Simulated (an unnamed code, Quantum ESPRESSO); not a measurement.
# Band offsets of the CdSe/GaSb(110) superlattice, 5 + 5 layers, a = 6.086 Å, part 2 of 7

Wanted: the band alignment of the CdSe/GaSb(110) superlattice, 5 + 5 layers, a = 6.086 Å.

Quantum ESPRESSO 7.5; plane-wave DFT, LDA, GBRV ultrasoft pseudopotentials; cross-check by the unnamed code with PAW datasets.

So far. Step 3 (SCF with pw.x of bulk CdSe): The run needed 9 iterations to bring the estimated error under 1e-07 Ry.

## Step 4: Bands along a path of bulk CdSe

The density is frozen and the levels are solved along a path.

a.bands.in

```
&control
  prefix = 'a.bands'
  outdir = './out'
  pseudo_dir = './pseudo'
  calculation = 'bands'
/
&system
  ibrav = 0
  nat = 4
  ntyp = 2
  ecutwfc = 40
  ecutrho = 200
  occupations = 'smearing'
  smearing = 'fd'
  degauss = 0.002
  nbnd = 26
/
&electrons
  conv_thr = 1e-07
  mixing_beta = 0.5
  electron_maxstep = 120
/
ATOMIC_SPECIES
  Cd  112.4140  cd_lda_v1.uspp.F.UPF
  Se  78.9710  se_lda_v1.uspp.F.UPF
CELL_PARAMETERS angstrom
  6.08600000000000 0.00000000000000 0.00000000000000
  0.00000000000000 4.30345187030133 0.00000000000000
  0.00000000000000 0.00000000000000 4.30345187030133
ATOMIC_POSITIONS crystal
  Cd  0.000000000000 0.000000000000 0.000000000000
  Se  0.250000000000 0.500000000000 0.000000000000
  Cd  0.500000000000 0.500000000000 0.500000000000
  Se  0.750000000000 0.000000000000 0.500000000000
K_POINTS crystal_b
6
  0.0000000000 0.0000000000 0.0000000000 20
  1.0000000000 0.0000000000 0.0000000000 1
  0.0000000000 0.0000000000 0.0000000000 20
  0.5000000000 0.0000000000 0.5000000000 1
  0.0000000000 0.0000000000 0.0000000000 20
  0.0000000000 0.5000000000 0.5000000000 1
```

Run with:

```
$ cp -r out/a.save out/a.bands.save
$ cp out/a.xml out/a.bands.xml
$ OMP_NUM_THREADS=1 mpirun -n 4 pw.x -nk 4 -in a.bands.in > a.bands.out
```

The program printed:

```text
[banner, memory and clock lines left out]
Program PWSCF v.7.5 starts

          URL

     Atomic positions and unit cell read from directory:
     ./out/a.bands.save/

     Found identity + (  0.5000 -0.5000 -0.5000) symmetry
     This is a supercell, fractional translations are disabled
     Message from routine setup:
     using ibrav=0 with symmetry is DISCOURAGED, use correct ibrav instead

     G-vector sticks info

     bravais-lattice index     =            0
     lattice parameter (alat)  =      11.5009  a.u.
     unit-cell volume          =     760.6107 (a.u.)^3
     number of atoms/cell      =            4
     number of atomic types    =            2
     number of electrons       =        36.00
     number of Kohn-Sham states=           26
     kinetic-energy cutoff     =      40.0000  Ry
     charge density cutoff     =     200.0000  Ry
     Exchange-correlation= SLA  PZ   NOGX NOGC
                           (   1   1   0   0   0   0   0)

     celldm(1)=  11.500873  celldm(2)=   0.000000  celldm(3)=   0.000000
     celldm(4)=   0.000000  celldm(5)=   0.000000  celldm(6)=   0.000000

     crystal axes: (cart. coord. in units of alat)
               a(1) = (   1.000000   0.000000   0.000000 )
               a(2) = (   0.000000   0.707107   0.000000 )
               a(3) = (   0.000000   0.000000   0.707107 )

     reciprocal axes: (cart. coord. in units 2 pi/alat)
               b(1) = (  1.000000  0.000000  0.000000 )
               b(2) = (  0.000000  1.414214  0.000000 )
               b(3) = (  0.000000  0.000000  1.414214 )

     PseudoPot. # 1 for Cd read from file:
     ./pseudo/cd_lda_v1.uspp.F.UPF
     Pseudo is Ultrasoft + core correction, Zval = 12.0
     Generated by new atomic code, or converted to UPF format
     Using radial grid of  889 points,  6 beta functions with:
                l(1) =   0
                l(2) =   0
                l(3) =   1
                l(4) =   1
                l(5) =   2
                l(6) =   2
     Q(r) pseudized with  6 coefficients,  rinner =    1.000   1.000   1.000
                                                       1.000   1.000

     PseudoPot. # 2 for Se read from file:
     ./pseudo/se_lda_v1.uspp.F.UPF
     Pseudo is Ultrasoft + core correction, Zval =  6.0
     Generated by new atomic code, or converted to UPF format
     Using radial grid of  877 points,  6 beta functions with:
                l(1) =   0
                l(2) =   0
                l(3) =   1
                l(4) =   1
                l(5) =   2
                l(6) =   2
     Q(r) pseudized with  8 coefficients,  rinner =    1.300   1.300   1.300
                                                       1.300   1.300

     atomic species   valence    mass     pseudopotential
     Cd               12.00   112.41400     Cd( 1.00)
     Se                6.00    78.97100     Se( 1.00)

      8 Sym. Ops. (no inversion) found

   Cartesian axes

     site n.     atom                  positions (alat units)
         1        Cd     tau(   1) = (   0.0000000   0.0000000   0.0000000  )
         2        Se     tau(   2) = (   0.2500000   0.3535534   0.0000000  )
         3        Cd     tau(   3) = (   0.5000000   0.3535534   0.3535534  )
         4        Se     tau(   4) = (   0.7500000   0.0000000   0.3535534  )

     number of k points=    63  Fermi-Dirac smearing, width (Ry)=  0.0020
                       cart. coord. in units 2pi/alat
        k(    1) = (   0.0000000   0.0000000   0.0000000), wk =   0.0317460
        k(    2) = (   0.0500000   0.0000000   0.0000000), wk =   0.0317460
        k(    3) = (   0.1000000   0.0000000   0.0000000), wk =   0.0317460
        k(    4) = (   0.1500000   0.0000000   0.0000000), wk =   0.0317460
        k(    5) = (   0.2000000   0.0000000   0.0000000), wk =   0.0317460
        k(    6) = (   0.2500000   0.0000000   0.0000000), wk =   0.0317460
        k(    7) = (   0.3000000   0.0000000   0.0000000), wk =   0.0317460
        k(    8) = (   0.3500000   0.0000000   0.0000000), wk =   0.0317460
        k(    9) = (   0.4000000   0.0000000   0.0000000), wk =   0.0317460
        k(   10) = (   0.4500000   0.0000000   0.0000000), wk =   0.0317460
        k(   11) = (   0.5000000   0.0000000   0.0000000), wk =   0.0317460
        k(   12) = (   0.5500000   0.0000000   0.0000000), wk =   0.0317460
        k(   13) = (   0.6000000   0.0000000   0.0000000), wk =   0.0317460
        k(   14) = (   0.6500000   0.0000000   0.0000000), wk =   0.0317460
        k(   15) = (   0.7000000   0.0000000   0.0000000), wk =   0.0317460
        k(   16) = (   0.7500000   0.0000000   0.0000000), wk =   0.0317460
        k(   17) = (   0.8000000   0.0000000   0.0000000), wk =   0.0317460
        k(   18) = (   0.8500000   0.0000000   0.0000000), wk =   0.0317460
        k(   19) = (   0.9000000   0.0000000   0.0000000), wk =   0.0317460
        k(   20) = (   0.9500000   0.0000000   0.0000000), wk =   0.0317460
        k(   21) = (   1.0000000   0.0000000   0.0000000), wk =   0.0317460
        k(   22) = (   0.0000000   0.0000000   0.0000000), wk =   0.0317460
        k(   23) = (   0.0250000   0.0000000   0.0353553), wk =   0.0317460
        k(   24) = (   0.0500000   0.0000000   0.0707107), wk =   0.0317460
        k(   25) = (   0.0750000   0.0000000   0.1060660), wk =   0.0317460
        k(   26) = (   0.1000000   0.0000000   0.1414214), wk =   0.0317460
        k(   27) = (   0.1250000   0.0000000   0.1767767), wk =   0.0317460
        k(   28) = (   0.1500000   0.0000000   0.2121320), wk =   0.0317460
        k(   29) = (   0.1750000   0.0000000   0.2474874), wk =   0.0317460
        k(   30) = (   0.2000000   0.0000000   0.2828427), wk =   0.0317460
        k(   31) = (   0.2250000   0.0000000   0.3181981), wk =   0.0317460
        k(   32) = (   0.2500000   0.0000000   0.3535534), wk =   0.0317460
        k(   33) = (   0.2750000   0.0000000   0.3889087), wk =   0.0317460
        k(   34) = (   0.3000000   0.0000000   0.4242641), wk =   0.0317460
        k(   35) = (   0.3250000   0.0000000   0.4596194), wk =   0.0317460
        k(   36) = (   0.3500000   0.0000000   0.4949747), wk =   0.0317460
        k(   37) = (   0.3750000   0.0000000   0.5303301), wk =   0.0317460
        k(   38) = (   0.4000000   0.0000000   0.5656854), wk =   0.0317460
        k(   39) = (   0.4250000   0.0000000   0.6010408), wk =   0.0317460
        k(   40) = (   0.4500000   0.0000000   0.6363961), wk =   0.0317460
        k(   41) = (   0.4750000   0.0000000   0.6717514), wk =   0.0317460
        k(   42) = (   0.5000000   0.0000000   0.7071068), wk =   0.0317460
        k(   43) = (   0.0000000   0.0000000   0.0000000), wk =   0.0317460
[...]
11.7112  12.1685

          k = 0.4000 0.0000 0.5657 (  3252 PWs)   bands (ev):

    -7.3641  -7.3156  -2.8377  -2.8377  -2.8254  -2.8150  -2.5418  -2.5289
    -2.5289  -2.5212  -2.3881  -2.2536   0.5835   0.8304   3.8170   4.0843
     4.2748   4.2749   7.1427   7.6055  10.8273  11.3299  11.3300  11.5672
    11.8149  12.2177

          k = 0.4250 0.0000 0.6010 (  3244 PWs)   bands (ev):

    -7.3480  -7.3203  -2.8350  -2.8350  -2.8283  -2.8222  -2.5337  -2.5263
    -2.5263  -2.5219  -2.3368  -2.2564   0.5407   0.6840   3.9706   4.1376
     4.2468   4.2469   7.1373   7.4178  10.9914  11.3187  11.3187  11.4524
    11.9557  12.2266

          k = 0.4500 0.0000 0.6364 (  3255 PWs)   bands (ev):

    -7.3363  -7.3238  -2.8331  -2.8331  -2.8302  -2.8275  -2.5277  -2.5244
    -2.5244  -2.5224  -2.2959  -2.2584   0.5090   0.5743   4.0965   4.1773
     4.2264   4.2265   7.1323   7.2646  11.1426  11.3092  11.3092  11.3687
    12.0597  12.2014

          k = 0.4750 0.0000 0.6718 (  3255 PWs)   bands (ev):

    -7.3291  -7.3259  -2.8320  -2.8320  -2.8313  -2.8306  -2.5240  -2.5232
    -2.5232  -2.5227  -2.2694  -2.2597   0.4895   0.5061   4.1803   4.2017
     4.2141   4.2142   7.1288   7.1632  11.2566  11.3029  11.3029  11.3178
    12.1230  12.1632

          k = 0.5000 0.0000 0.7071 (  3244 PWs)   bands (ev):

    -7.3266  -7.3266  -2.8317  -2.8317  -2.8317  -2.8317  -2.5228  -2.5228
    -2.5227  -2.5227  -2.2601  -2.2601   0.4830   0.4830   4.2099   4.2099
     4.2100   4.2100   7.1276   7.1276  11.3007  11.3007  11.3007  11.3007
    12.1442  12.1442

          k = 0.0000 0.0000 0.0000 (  3299 PWs)   bands (ev):

    -7.7116  -7.2051  -2.9267  -2.9266  -2.9266  -2.7397  -2.6612  -2.6612
    -2.5467  -2.5467  -2.4869  -2.2005   0.7987   3.0802   3.0802   4.9829
     4.9830   4.9830   5.2796   7.9167   8.5760  10.7568  10.7568  10.7568
    13.8066  14.4207

          k = 0.0000 0.0354 0.0354 (  3271 PWs)   bands (ev):

    -7.7085  -7.2051  -2.9253  -2.9252  -2.9251  -2.7396  -2.6632  -2.6598
    -2.5472  -2.5463  -2.4875  -2.1968   0.8006   3.0699   3.0705   4.7867
     4.9672   4.9674   5.4812   7.9491   8.6010  10.7177  10.7783  10.7783
    13.7767  14.4779

          k = 0.0000 0.0707 0.0707 (  3271 PWs)   bands (ev):

    -7.6993  -7.2052  -2.9211  -2.9210  -2.9206  -2.7397  -2.6693  -2.6559
    -2.5489  -2.5452  -2.4898  -2.1865   0.8061   3.0402   3.0423   4.4973
     4.9212   4.9213   5.7859   8.0449   8.6742  10.6078  10.8420  10.8420
    13.6900  14.5473

          k = 0.0000 0.1061 0.1061 (  3251 PWs)   bands (ev):

    -7.6843  -7.2053  -2.9140  -2.9140  -2.9129  -2.7399  -2.6784  -2.6496
    -2.5513  -2.5434  -2.4936  -2.1710   0.8149   2.9949   2.9989   4.2041
     4.8474   4.8475   6.1033   8.2000   8.7913  10.4444  10.9454  10.9455
    13.5544  14.1302

          k = 0.0000 0.1414 0.1414 (  3261 PWs)   bands (ev):

    -7.6638  -7.2054  -2.9044  -2.9044  -2.9020  -2.7401  -2.6892  -2.6414
    -2.5546  -2.5410  -2.4988  -2.1521   0.8262   2.9396   2.9449   3.9150
     4.7497   4.7498   6.4232   8.4086   8.9451  10.2469  11.0852  11.0853
    13.3802  13.6604

          k = 0.0000 0.1768 0.1768 (  3243 PWs)   bands (ev):

    -7.6382  -7.2055  -2.8923  -2.8923  -2.8876  -2.7402  -2.7003  -2.6313
    -2.5585  -2.5379  -2.5054  -2.1317   0.8393   2.8803   2.8858   3.6317
     4.6327   4.6328   6.7408   8.6634   9.1260  10.0315  11.2572  11.2573
    13.1702  13.1793

          k = 0.0000 0.2121 0.2121 (  3249 PWs)   bands (ev):

    -7.6082  -7.2056  -2.8780  -2.8780  -2.8698  -2.7404  -2.7108  -2.6201
    -2.5624  -2.5343  -2.5132  -2.1119   0.8529   2.8229   2.8275   3.3549
     4.5012   4.5013   7.0510   8.9565   9.3214   9.8100  11.4573  11.4573
    12.6791  12.9656

          k = 0.0000 0.2475 0.2475 (  3249 PWs)   bands (ev):

    -7.5744  -7.2057  -2.8618  -2.8617  -2.8486  -2.7405  -2.7197  -2.6081
    -2.5658  -2.5303  -2.5221  -2.0944   0.8658   2.7726   2.7754   3.0849
     4.3598   4.3600   7.3475   9.2771   9.5149   9.5909  11.6815  11.6815
    12.2025  12.7564

          k = 0.0000 0.2828 0.2828 (  3255 PWs)   bands (ev):

    -7.5377  -7.2058  -2.8437  -2.8437  -2.8247  -2.7406  -2.7265  -2.5965
    -2.5673  -2.5313  -2.5260  -2.0809   0.8763   2.7336   2.7344   2.8220
     4.2131   4.2132   7.6223   9.3804   9.6077   9.6851  11.7600  11.9262
    11.9263  12.5742

          k = 0.0000 0.3182 0.3182 (  3250 PWs)   bands (ev):

    -7.4991  -7.2059  -2.8243  -2.8243  -2.7993  -2.7407  -2.7307  -2.5866
    -2.5655  -2.5395  -2.5215  -2.0722   0.8833   2.5667   2.7081   2.7090
     4.0648   4.0649   7.8657   9.1838   9.8050   9.9045  11.3959  12.1885
    12.1886  12.4467

          k = 0.0000 0.3536 0.3536 (  3240 PWs)   bands (ev):

    -7.4593  -7.2059  -2.8039  -2.8039  -2.7746  -2.7407  -2.7321  -2.5823
    -2.5575  -2.5433  -2.5167  -2.0693   0.8857   2.3196   2.6990   2.7006
     3.9185   3.9187   8.0659   9.0068   9.8488  10.0447  11.2333  12.4003
    12.4655  12.4656

          k = 0.0000 0.3889 0.3889 (  3242 PWs)   bands (ev):

    -7.4196  -7.2059  -2.7831  -2.7831  -2.7538  -2.7407  -2.7307  -2.5866
    -2.5404  -2.5395  -2.5121  -2.0722   0.8833   2.0818   2.7081   2.7090
     3.7772   3.7774   8.2089   8.8579   9.8050   9.9045  11.3959  12.4467
    12.6278  12.7548

          k = 0.0000 0.4243 0.4243 (  3252 PWs)   bands (ev):

    -7.3807  -7.2058  -2.7622  -2.7622  -2.7406  -2.7396  -2.7265  -2.5965
    -2.5313  -2.5117  -2.5075  -2.0809   0.8763   1.8548   2.7336   2.7343
     3.6437   3.6439   8.2787   8.7509   9.6077   9.6850  11.7600  12.5743
    12.6406  13.0536

          k = 0.0000 0.4596 0.4596 (  3258 PWs)   bands (ev):

    -7.3438  -7.2057  -2.7420  -2.7420  -2.7405  -2.7321  -2.7197  -2.6081
    -2.5221  -2.5032  -2.4718  -2.0944   0.8658   1.6406   2.7726   2.7754
     3.5204   3.5205   8.2691   8.6948   9.2772   9.5149  12.2025  12.7269
    12.7564  13.3590

          k = 0.0000 0.4950 0.4950 (  3266 PWs)   bands (ev):

    -7.3098  -7.2056  -2.7404  -2.7297  -2.7229  -2.7229  -2.7108  -2.6201
    -2.5132  -2.4992  -2.4236  -2.1119   0.8530   1.4420   2.8229   2.8274
     3.4092   3.4093   8.2076   8.6706   8.9565   9.3213  12.6791  12.8732
    12.9656  13.6671

          k = 0.0000 0.5303 0.5303 (  3252 PWs)   bands (ev):

    -7.2794  -7.2055  -2.7402  -2.7304  -2.7054  -2.7054  -2.7003  -2.6313
    -2.5054  -2.4956  -2.3713  -2.1317   0.8394   1.2623   2.8803   2.8857
     3.3119   3.3121   8.1307   8.6526   8.6635   9.1260  13.0612  13.1702
    13.1794  13.9724

          k = 0.0000 0.5657 0.5657 (  3262 PWs)   bands (ev):

    -7.2535  -7.2054  -2.7400  -2.7327  -2.6902  -2.6902  -2.6892  -2.6414
    -2.4988  -2.4925  -2.3192  -2.1521   0.8263   1.1056   2.9396   2.9447
     3.2302   3.2304   8.0580   8.4086   8.6323   8.9451  13.2690  13.3803
    13.6604  14.2665

          k = 0.0000 0.6010 0.6010 (  3252 PWs)   bands (ev):

    -7.2327  -7.2053  -2.7399  -2.7353  -2.6784  -2.6778  -2.6778  -2.6496
    -2.4936  -2.4901  -2.2719  -2.1710   0.8149   0.9764   2.9949   2.9987
     3.1653   3.1655   7.9977   8.2000   8.6111   8.7913  13.4726  13.5545
    14.1302  14.5364

          k = 0.0000 0.6364 0.6364 (  3252 PWs)   bands (ev):

    -7.2175  -7.2052  -2.7397  -2.7375  -2.6693  -2.6686  -2.6686  -2.6559
    -2.4898  -2.4883  -2.2338  -2.1865   0.8062   0.8795   3.0402   3.0422
     3.1183   3.1184   7.9531   8.0449   8.5927   8.6742  13.6464  13.6901
    14.5473  14.7621

          k = 0.0000 0.6718 0.6718 (  3264 PWs)   bands (ev):

    -7.2082  -7.2051  -2.7396  -2.7391  -2.6633  -2.6630  -2.6630  -2.6598
    -2.4875  -2.4872  -2.2090  -2.1968   0.8007   0.8193   3.0699   3.0704
     3.0897   3.0898   7.9259   7.9491   8.5804   8.6009  13.7646  13.7768
    14.8547  14.9167

          k = 0.0000 0.7071 0.7071 (  3320 PWs)   bands (ev):

    -7.2051  -7.2051  -2.7397  -2.7397  -2.6612  -2.6612  -2.6612  -2.6612
    -2.4869  -2.4869  -2.2005  -2.2005   0.7988   0.7988   3.0801   3.0801
     3.0803   3.0803   7.9167   7.9167   8.5760   8.5760  13.8067  13.8067
    14.9724  14.9724

     XML data file, pseudopotentials, collected wavefunctions

```

Numbers from this step:

| Item | Value |
| --- | --- |
| valence top, on the run's zero | 4.983 eV |
| conduction bottom, on the run's zero | 5.280 eV |
| gap by band count | 0.2965 eV |

Band numbers count within the set of bands kept for display; the cell holds two formula units, so the X point along 001 folds onto the zone centre. Electronic bands along the path, in eV, zero at the Fermi level, which the smearing puts inside the gap; v1 is the highest filled band, c1 the lowest empty one:

```
  point     v4     v3     v2     v1    c1    c2    c3    c4
      L  -0.94  -0.94  -0.94  -0.94  1.98  1.98  6.15  6.15
halfway  -2.23  -1.55  -0.58  -0.58  1.89  3.34  4.82  5.59
      Γ  -2.07  -0.17  -0.17  -0.17  0.13  2.77  3.43  5.61
halfway  -2.45  -2.45  -1.23  -1.23  2.92  3.86  4.70  4.89
      X  -2.07  -2.07  -2.07  -2.07  2.77  2.77  3.43  3.43
```

## Step 5: Electrostatic potential of bulk CdSe

plot_num = 11 writes the bare and Hartree potential, whose mean serves as the common reference.

a.pot.in

```
&inputpp
  prefix = 'a'
  outdir = './out'
  filplot = 'a.pot.dat'
  plot_num = 11
/
```

Run with:

```
$ OMP_NUM_THREADS=1 mpirun -n 4 pp.x -in a.pot.in > a.pot.out
```

The program printed:

```text
[banner, memory and clock lines left out]
Program POST-PROC v.7.5 starts

          URL

     ./out/a.save/

     IMPORTANT: XC functional enforced from input :
     Exchange-correlation= PZ
                           (   1   1   0   0   0   0   0)
     Any further DFT definition will be discarded
     Please, verify this is what you really want

     Check: negative core charge=   -0.000001

     negative rho (up, down):  3.710E-02 0.000E+00

     Calling punch_plot, plot_num =  11
     Writing data to file  a.pot.dat
     Message from routine chdens:
     namelist plot not found or invalid, exiting
```

Electrostatic potential energy of an electron; zero at the Fermi level, which the smearing puts inside the gap. The potential energy, planar mean by z:

```
z (Å)  potential energy, planar mean (eV)
 0.00                               -7.69
 0.11                               -7.41
 0.32                               -5.36
 0.43                               -3.88
 0.54                               -2.30
 0.75                               0.397
 0.86                                1.28
 0.97                                1.84
 1.18                                1.84
 1.29                                1.28
 1.40                               0.397
 1.61                               -2.30
 1.72                               -3.88
 1.83                               -5.36
 2.04                               -7.41
 2.15                               -7.69
 2.37                               -6.59
 2.47                               -5.36
 2.58                               -3.88
 2.80                              -0.824
 2.90                               0.397
 3.01                                1.28
 3.23                                2.04
 3.34                                1.84
 3.44                                1.28
 3.66                              -0.824
 3.77                               -2.30
 3.87                               -3.88
 4.09                               -6.59
 4.20                               -7.41
```

## Step 6: Macroscopic average of bulk CdSe

A running mean over one period damps the atomic wiggles and leaves the mean of this pseudopotential's potential.

a.avg.in

```
1
a.pot.dat
1.0
40
3
8.1323454254
```

Run with:

```
$ OMP_NUM_THREADS=1 average.x < a.avg.in > a.avg.out
```

The program printed:

```text
[banner, memory and clock lines left out]
Program AVERAGE v.7.5 starts

          URL

     Reading header from file  a.pot.dat
     Reading data from file  a.pot.dat
     Output written to file avg.dat

[...]
```

This step gave:

- average.x's running mean over the crystal, on the run's own zero: 2.582 eV
- mean potential by an exact Fourier window over the crystal, on the run's own zero: 2.582 eV

Electrostatic potential energy of an electron; zero at the Fermi level, which the smearing puts inside the gap; window 4.3035 Å. The potential energy, running mean stays at -2.57 eV for z from 0 to 4.20 Å.

(Continued in part 3 of 7.)

[Logs are printed without paths, hosts, clocks, repeated set-up lines and the standing remarks that a program may print on its own settings, such as how far it seeks lower states.]

[Hosts, paths, dates, database ids (printed as entryN), source tags and the programs' standing remarks are cut or masked in the printed files.]

[Maps of the electrostatic potential energy from the unnamed code leave out the sawtooth potential of an applied field or a dipole correction, so their vacuum need not be flat; planar profiles and work functions include it.]
